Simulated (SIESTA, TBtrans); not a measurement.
# 6 layers of LiF(001) between Fe(100) leads (relaxed at zero bias, lead layers held): electron transport, part 3 of 5

Aim: how much does the transmission of 6 layers of LiF(001) between Fe(100) leads (relaxed at zero bias, lead layers held) hang on the level of theory, and what does each level cost? The current runs along the third cell vector; the first and last atoms are layers of the leads.

SIESTA 5.4.2 and TBtrans 5.4.2; PBE, numerical atomic orbitals (DZP), PseudoDojo norm-conserving files converted to PSML; other levels are named step by step (the session's first sound run).

So far. Step 2 (Relaxing the channel): The path lists 5 of the run's 6 geometries; the energy of the last one is missing from the table. From the first geometry to the last the energy changes by -0.0738 eV. Step 3 (The electrode): SIESTA lists orbital radii in bohr. The longest on the lead's atoms, 6.58 bohr, is 3.48 Å, so two such orbitals overlap up to 6.96 Å; the nearest atoms of layers two apart are 10.11 Å apart.

## 4. The junction at zero bias, case PBE, DZP, periodic

This step: PBE, numerical atomic orbitals (DZP), PseudoDojo norm-conserving files converted to PSML; periodic run of the junction (SIESTA 5.4.2).

System of this step: 6 layers of LiF(001) between Fe(100) leads as built, then relaxed. The cell holds 28 atoms: 16 Fe, 6 F and 6 Li. Cell: a = 2.830 Å, b = 2.830 Å, c = 35.775 Å, α = 90.0°, β = 90.0°, γ = 90.0°. Regions: left electrode layer, 6 atoms (6 Fe); scattering region, 16 atoms (4 Fe, 6 F and 6 Li); right electrode layer, 6 atoms (6 Fe). The structure's axis is c.

The junction runs as a periodic cell, and its Hamiltonian is saved for the transmission.

DEV.fdf reads:

```
SystemLabel DEV
NumberOfAtoms 28
NumberOfSpecies 3
%block ChemicalSpeciesLabel
  1 26 Fe
  2 9 F
  3 3 Li
%endblock ChemicalSpeciesLabel
LatticeConstant 1.0 Ang
%block LatticeVectors
  2.830000 0.000000 0.000000
  0.000000 2.830000 0.000000
  0.000000 0.000000 35.775000
%endblock LatticeVectors
AtomicCoordinatesFormat Ang
%block AtomicCoordinatesAndAtomicSpecies
  0.000000 0.000000 0.707500 1
  1.415000 1.415000 2.122500 1
  0.000000 0.000000 3.537500 1
  1.415000 1.415000 4.952500 1
  0.000000 0.000000 6.367500 1
  1.415000 1.415000 7.782500 1
  -0.000000 0.000000 9.219742 1
  1.415000 1.415000 10.552240 1
  1.415000 1.415000 12.845260 2
  0.000000 0.000000 12.795485 3
  -0.000000 -0.000000 14.846785 2
  1.415000 1.415000 14.855602 3
  1.415000 1.415000 16.873851 2
  0.000000 0.000000 16.872423 3
  0.000000 -0.000000 18.901225 2
  1.415000 1.415000 18.902535 3
  1.415000 1.415000 20.928252 2
  0.000000 0.000000 20.919327 3
  0.000000 0.000000 22.929803 2
  1.415000 1.415000 22.979492 3
  0.000000 0.000000 25.222789 1
  1.415000 1.415000 26.555038 1
  0.000000 0.000000 27.992500 1
  1.415000 1.415000 29.407500 1
  0.000000 0.000000 30.822500 1
  1.415000 1.415000 32.237500 1
  0.000000 0.000000 33.652500 1
  1.415000 1.415000 35.067500 1
%endblock AtomicCoordinatesAndAtomicSpecies
%block DM.InitSpin
  1 2.50
  2 2.50
  3 2.50
  4 2.50
  5 2.50
  6 2.50
  7 2.50
  8 2.50
  21 2.50
  22 2.50
  23 2.50
  24 2.50
  25 2.50
  26 2.50
  27 2.50
  28 2.50
%endblock DM.InitSpin
XC.Functional GGA
XC.Authors PBE
PAO.BasisSize DZP
PAO.EnergyShift 0.01 Ry
PAO.SplitNorm 0.15
Mesh.Cutoff 300 Ry
ElectronicTemperature 300 K
Spin polarized
MaxSCFIterations 200
SCF.MustConverge true
SCF.DM.Tolerance 0.0001
SCF.H.Tolerance 0.001 eV
SCF.Mixer.Method Pulay
SCF.Mixer.Weight 0.05
SCF.Mixer.History 10
WriteMullikenPop 1
PAO.Polarization.NonPerturbative true
%block kgrid.MonkhorstPack
  10 0 0 0.0
  0 10 0 0.0
  0 0 2 0.0
%endblock kgrid.MonkhorstPack
%block TS.Elecs
  Left
  Right
%endblock TS.Elecs
%block TS.Elec.Left
  HS ELEC.TSHS
  DM-init bulk
  chemical-potential Left
  semi-inf-direction -A3
  electrode-position 1
  bulk true
  Eta 0.0001 eV
  Out-of-core false
  tbt.Out-of-core false
%endblock TS.Elec.Left
%block TS.Elec.Right
  HS ELEC.TSHS
  DM-init bulk
  chemical-potential Right
  semi-inf-direction +A3
  electrode-position end -1
  bulk true
  Eta 0.0001 eV
  Out-of-core false
  tbt.Out-of-core false
%endblock TS.Elec.Right
%block TS.ChemPots
  Left
  Right
%endblock TS.ChemPots
%block TS.ChemPot.Left
  mu V/2
  contour.eq
    begin
      C-Left
      T-Left
    end
%endblock TS.ChemPot.Left
%block TS.Contour.C-Left
  part circle
  from -110.0 eV + V/2 to -10 kT + V/2
  points 40
  method g-legendre
%endblock TS.Contour.C-Left
%block TS.Contour.T-Left
  part tail
  from prev to inf
  points 10
  method g-fermi
%endblock TS.Contour.T-Left
%block TS.ChemPot.Right
  mu -V/2
  contour.eq
    begin
      C-Right
      T-Right
    end
%endblock TS.ChemPot.Right
%block TS.Contour.C-Right
  part circle
  from -110.0 eV - V/2 to -10 kT - V/2
  points 40
  method g-legendre
%endblock TS.Contour.C-Right
%block TS.Contour.T-Right
  part tail
  from prev to inf
  points 10
  method g-fermi
%endblock TS.Contour.T-Right
TS.Elecs.Neglect.Principal true
TS.Contours.Eq.Pole 2.5 eV
%block TS.Contours.nEq
  neq
%endblock TS.Contours.nEq
%block TS.Contour.nEq.neq
  part line
  from -|V|/2 - 5 kT to |V|/2 + 5 kT
  delta 0.02 eV
  method mid-rule
%endblock TS.Contour.nEq.neq
Diag.ParallelOverK true
SaveElectrostaticPotential true
DM.UseSaveDM true
SolutionMethod diagon
TS.HS.Save true
```

The run is started by

```bash
$ OMP_NUM_THREADS=1 mpirun -n 4 siesta DEV.fdf > periodic.scf0.out
```

What it wrote:

```text
[set-up: chosen lines alone; mixer, timer, moment and ruler lines and repeats of a warning are left out throughout]
                           *  WELCOME TO SIESTA  *
reinit: Reading from file DEV.fdf
reinit: System Label: DEV
Semicore shell(s) with  8 electrons included in the valence for Fe
Semicore shell(s) with  2 electrons included in the valence for Li
# WARNING: This information might be incomplete!
siesta: System type = bulk
initatomlists: Number of atoms, orbitals, and projectors:     28   418   414
redata: Spin configuration                          = collinear
redata: Mesh Cutoff                                 =   300.0000 Ry
redata: Max. number of SCF Iter                     =      200
Total number of electrons:   316.000000
siesta: k-grid: Number of k-points = 116
Attempting to read DM from file... Failed...
InitMesh: MESH = 30 x 30 x 384 = 345600
InitMesh: Mesh cutoff (required, used) =   300.000   310.579 Ry
[...]
iscf     Eharris(eV)        E_KS(eV)     FreeEng(eV)     dDmax    Ef(eV) dHmax(eV)
   scf:    1   -59116.091217   -59576.315418   -59576.365035  0.501752 -2.378908106.372883
   scf:    2   -18715.476713   -46676.221601   -46676.252853  0.952256 -4.603299**********
   scf:    3   -37849.789139   -56543.826183   -56543.875389  0.957405 -3.179346586.433018
   scf:    4   -59891.852861   -59365.061361   -59365.105475  0.669645 -3.699989139.364390
   scf:    5   -59800.403403   -59746.431565   -59746.479500  0.401081 -4.249394 16.536046
   scf:    6   -59750.569372   -59752.299959   -59752.348562  0.082099 -4.556257 25.951936
   scf:    7   -59748.097541   -59755.814385   -59755.863509  0.055031 -4.579878 17.646227
   scf:    8   -59767.708057   -59765.191578   -59765.235639  0.077155 -5.140872 11.453099
   scf:    9   -59763.739426   -59767.297389   -59767.341181  0.087764 -5.444977 13.036801
   scf:   10   -59771.994770   -59771.487935   -59771.535232  0.057645 -5.667286  3.273971
   scf:   11   -59766.438823   -59770.178303   -59770.218837  0.066967 -5.593735 12.628885
   scf:   12   -59769.877491   -59770.039993   -59770.079182  0.008036 -5.520182 12.661699
   scf:   13   -59772.682524   -59772.028966   -59772.073036  0.037553 -5.457218  2.735790
   scf:   14   -59772.151512   -59772.115726   -59772.160413  0.007077 -5.451183  0.888047
   scf:   15   -59772.145186   -59772.133186   -59772.177914  0.002156 -5.449084  0.484661
   scf:   16   -59772.163652   -59772.153944   -59772.197642  0.005887 -5.440321  1.189203
   scf:   17   -59772.151711   -59772.155166   -59772.198958  0.001779 -5.444836  0.759394
   scf:   18   -59772.296050   -59772.225377   -59772.267698  0.014805 -5.416968  0.375803
   scf:   19   -59772.232399   -59772.229944   -59772.272001  0.001950 -5.414891  0.393825
   scf:   20   -59772.233809   -59772.232403   -59772.274201  0.001925 -5.413710  0.706415
   scf:   21   -59772.256138   -59772.243938   -59772.285140  0.005958 -5.409424  0.813271
   scf:   22   -59772.259284   -59772.252684   -59772.293745  0.001926 -5.407072  0.364431
   scf:   23   -59772.258828   -59772.255986   -59772.296893  0.001354 -5.405555  0.169153
   scf:   24   -59772.260045   -59772.258749   -59772.299239  0.002555 -5.405298  0.233676
   scf:   25   -59772.260393   -59772.259758   -59772.300097  0.000776 -5.405384  0.076452
   scf:   26   -59772.260161   -59772.260040   -59772.300262  0.000513 -5.406229  0.069393
   scf:   27   -59772.260411   -59772.260226   -59772.300383  0.000242 -5.405748  0.056619
   scf:   28   -59772.260435   -59772.260350   -59772.300447  0.000638 -5.405731  0.101329
   scf:   29   -59772.261420   -59772.260899   -59772.300808  0.000803 -5.404084  0.030422
   scf:   30   -59772.261122   -59772.261011   -59772.300861  0.000192 -5.403750  0.028524
   scf:   31   -59772.261287   -59772.261148   -59772.300926  0.000295 -5.403282  0.032559
   scf:   32   -59772.261382   -59772.261265   -59772.300976  0.000215 -5.402839  0.022008
   scf:   33   -59772.261334   -59772.261300   -59772.300991  0.000095 -5.402751  0.020874
   scf:   34   -59772.261828   -59772.261556   -59772.301087  0.000803 -5.402435  0.007065
   scf:   35   -59772.261501   -59772.261529   -59772.301080  0.000073 -5.402534  0.009526
   scf:   36   -59772.261654   -59772.261591   -59772.301098  0.000207 -5.402475  0.004810
   scf:   37   -59772.261688   -59772.261639   -59772.301111  0.000227 -5.402481  0.004618
   scf:   38   -59772.261728   -59772.261683   -59772.301122  0.000237 -5.402518  0.003999
   scf:   39   -59772.261712   -59772.261697   -59772.301127  0.000140 -5.402575  0.003561
   scf:   40   -59772.261759   -59772.261728   -59772.301133  0.000189 -5.402597  0.003845
   scf:   41   -59772.261786   -59772.261756   -59772.301139  0.000245 -5.402612  0.002107
   scf:   42   -59772.261788   -59772.261772   -59772.301141  0.000072 -5.402573  0.002019
   scf:   43   -59772.261847   -59772.261809   -59772.301144  0.000252 -5.402465  0.001406
   scf:   44   -59772.261842   -59772.261825   -59772.301145  0.000098 -5.402406  0.001418
   scf:   45   -59772.261822   -59772.261824   -59772.301146  0.000022 -5.402432  0.000816
SCF Convergence by DM+H criterion
max |DM_out - DM_in|         :     0.0000216374
max |H_out - H_in|      (eV) :     0.0008155752
SCF cycle converged after 45 iterations
[...]
siesta: E_KS(eV) =           -59772.2618
[...]
Max    0.246812    constrained
[...]
siesta: Final energy (eV):
siesta:  Band Struct. =  -10949.771198
siesta:       Kinetic =   28629.073724
siesta:       Hartree =  115068.781538
siesta:         Edftu =       0.000000
siesta:       Eso     =       0.000000
siesta:    Ext. field =       0.000000
siesta:         Exch. =   -8454.867758
siesta:         Corr. =    -484.754707
siesta:     Bulk bias =       0.000000
siesta:   Exch.-corr. =   -8939.622465
siesta:  Ion-electron = -260554.244747
siesta:       Ion-ion =   66023.750126
siesta:       Ekinion =       0.000000
siesta: D3 dispersion =       0.000000
siesta:         Total =  -59772.261824
siesta:         Fermi =      -5.402432
siesta: Atomic forces (eV/Ang):
siesta:      1    0.000000   -0.000000   -0.052594
siesta:      2    0.000000    0.000000    0.003548
siesta:      3   -0.000000    0.000000   -0.041812
siesta:      4   -0.000000    0.000000   -0.015815
siesta:      5   -0.000000    0.000000   -0.198013
siesta:      6   -0.000000   -0.000000   -0.246812
siesta:      7    0.000000   -0.000000    0.080775
siesta:      8   -0.000000   -0.000000    0.055655
siesta:      9   -0.000000   -0.000000   -0.010254
siesta:     10    0.000000   -0.000000   -0.011195
siesta:     11   -0.000000   -0.000000    0.023732
siesta:     12    0.000000    0.000000    0.018641
siesta:     13   -0.000000    0.000000    0.010434
siesta:     14    0.000000   -0.000000    0.004324
siesta:     15   -0.000000    0.000000   -0.010836
siesta:     16    0.000000    0.000000   -0.004034
siesta:     17   -0.000000   -0.000000   -0.023368
siesta:     18   -0.000000    0.000000   -0.018437
siesta:     19    0.000000   -0.000000    0.010038
siesta:     20    0.000000   -0.000000    0.011214
siesta:     21    0.000000    0.000000   -0.057368
siesta:     22    0.000000   -0.000000   -0.079018
siesta:     23    0.000000    0.000000    0.246183
siesta:     24    0.000000    0.000000    0.197857
siesta:     25    0.000000   -0.000000    0.016191
siesta:     26    0.000000   -0.000000    0.041811
siesta:     27    0.000000   -0.000000   -0.003560
siesta:     28    0.000000   -0.000000    0.052608
siesta: ----------------------------------------
siesta:    Tot    0.000000   -0.000000   -0.000106
[...]
WARNING: BASIS_ENTHALPY and BASIS_HARRIS_ENTHALPY files are deprecated. They will be removed in future releases.
[...]
Mulliken Atomic Populations:
Atom #   charge [q] valence [e]      Sz [e]  Species
     1     0.000030   15.999970    2.203079  Fe
     2    -0.000395   16.000395    2.218152  Fe
     3    -0.002445   16.002445    2.228668  Fe
     4     0.000434   15.999566    2.254437  Fe
     5    -0.005007   16.005007    2.290691  Fe
     6     0.027503   15.972497    2.447673  Fe
     7    -0.194331   16.194331    2.340860  Fe
     8     0.336538   15.663462    3.064452  Fe
     9    -0.339477    7.339477    0.023742  F
    10     0.161950    2.838050   -0.046963  Li
    11    -0.396606    7.396606    0.000379  F
    12     0.417428    2.582572    0.005542  Li
    13    -0.399213    7.399213    0.000002  F
    14     0.393573    2.606427    0.001009  Li
    15    -0.399215    7.399215    0.000002  F
    16     0.393571    2.606429    0.001009  Li
    17    -0.396605    7.396605    0.000379  F
    18     0.417425    2.582575    0.005542  Li
    19    -0.339468    7.339468    0.023746  F
    20     0.162033    2.837967   -0.046958  Li
    21     0.336499   15.663501    3.064375  Fe
    22    -0.194403   16.194403    2.340793  Fe
    23     0.027588   15.972412    2.447965  Fe
    24    -0.005028   16.005028    2.290740  Fe
    25     0.000439   15.999561    2.254467  Fe
    26    -0.002448   16.002448    2.228660  Fe
    27    -0.000399   16.000399    2.218155  Fe
    28     0.000028   15.999972    2.203078  Fe
-------------------------------------------
 Total    -0.000000               38.063674
[...]
Job completed
Job completed
```

Elapsed: 13 min, on 4 MPI ranks of Arm Neoverse V2, shared host; peak memory 1.3 GiB.

This step gave:

| Item | Value |
| --- | --- |
| free energy | -59772.3011 eV |
| Fermi energy | -5.402 eV |
| orbitals | 418 |

Mulliken moment by element, in μB:

| element | atoms | mean | spread (r.m.s.) | least | largest |
| --- | --- | --- | --- | --- | --- |
| Fe | 16 | 2.38 | 0.27 | 2.20 | 3.06 |
| F | 6 | 0.01 | 0.01 | 0.00 | 0.02 |
| Li | 6 | -0.01 | 0.02 | -0.05 | 0.01 |

The atoms farthest from the mean of their element:

| atom | x, y, z (Å) | Mulliken moment (μB) |
| --- | --- | --- |
| Fe8 | 1.42, 1.42, 10.55 | 3.06 |
| Fe21 | 0.00, 0.00, 25.22 | 3.06 |
| Fe28 | 1.42, 1.42, 35.07 | 2.20 |
| Fe1 | 0.00, 0.00, 0.71 | 2.20 |
| Fe2 | 1.42, 1.42, 2.12 | 2.22 |
| Fe27 | 0.00, 0.00, 33.65 | 2.22 |
| Fe26 | 1.42, 1.42, 32.24 | 2.23 |
| Fe3 | 0.00, 0.00, 3.54 | 2.23 |

This run is periodic; the leads' self-energies come in only at the next step.

[end of part 3 of 5]

[Logs are printed without paths, hosts, clocks, repeated set-up lines and the standing remarks that a program may print on its own settings, such as how far it seeks lower states.]

[Hosts, paths, dates, database ids (printed as entryN), source tags and the programs' standing remarks are cut or masked in the printed files.]

[The hand estimate by Mott's formula is printed only where it lies within 25 % of the full integral.]
